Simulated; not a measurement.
# Calculated records

## 1T-SnSeTe bilayer (AA) in a perpendicular field

The cell holds 6 atoms: 2 Te, 2 Sn and 2 Se. Cell: a = 3.957 Å, b = 3.957 Å, c = 27.586 Å, α = 90.0°, β = 90.0°, γ = 120.0°. Regions: layer 1: 1T-SnSeTe, 3 atoms (1 Te, 1 Sn and 1 Se); layer 2: 1T-SnSeTe, 3 atoms (1 Te, 1 Sn and 1 Se). Vacuum lies along c.

```
method                                        : plane-wave DFT, PBE-D3(BJ), built-in PAW (and 11 further levels or steps)
program                                       : unnamed code
settings of one run                           : cutoff 420 eV, 12×12×1 k-mesh, smearing width 0.05 eV, 2 layers, stack 1T-SnSeTe bilayer (AA), PAW set soft 2
cost                                          : 19 runs, 9.3 min in all on 4 threads of Intel Xeon Platinum 8375C at 2.90GHz (Ice Lake), shared host (the runs of this entry)
notes                                         : The program’s warnings: xc potential rough in thin density. Across the functionals the thickness runs from 11.75 to 11.88 Å; those runs use a coarser k-mesh, so they are to be compared with each other. There is no gap over 0.03 eV, with or without the field. Spin-orbit coupling is left out, which matters for the bands of elements this heavy.
gap without field                             : none
work function, upper face                     : 5.35 eV
step between the vacuum levels                : 0.413 eV
equivalent conductor thickness, atoms held    : 11.9 Å
equivalent conductor thickness, atoms relaxed : 11.9 Å
equivalent conductor thickness, LDA           : 11.9 Å
equivalent conductor thickness, PBE           : 11.9 Å
equivalent conductor thickness, r2SCAN        : 11.8 Å
equivalent conductor thickness, HSE06         : 11.7 Å
```

The induced dipole equals that of a perfect conductor 11.85 Å thick, while the outer atoms lie 9.59 Å apart. The two faces differ: the vacuum level above lies 0.41 eV higher than the one below.

[Logs are printed without paths, hosts, clocks, repeated set-up lines and the standing remarks that a program may print on its own settings, such as how far it seeks lower states.]

[Hosts, paths, dates, database ids (printed as entryN), source tags and the programs' standing remarks are cut or masked in the printed files.]

[Maps of the electrostatic potential energy from the program leave out the sawtooth potential of an applied field or a dipole correction, so their vacuum need not be flat; planar profiles and work functions include it.]
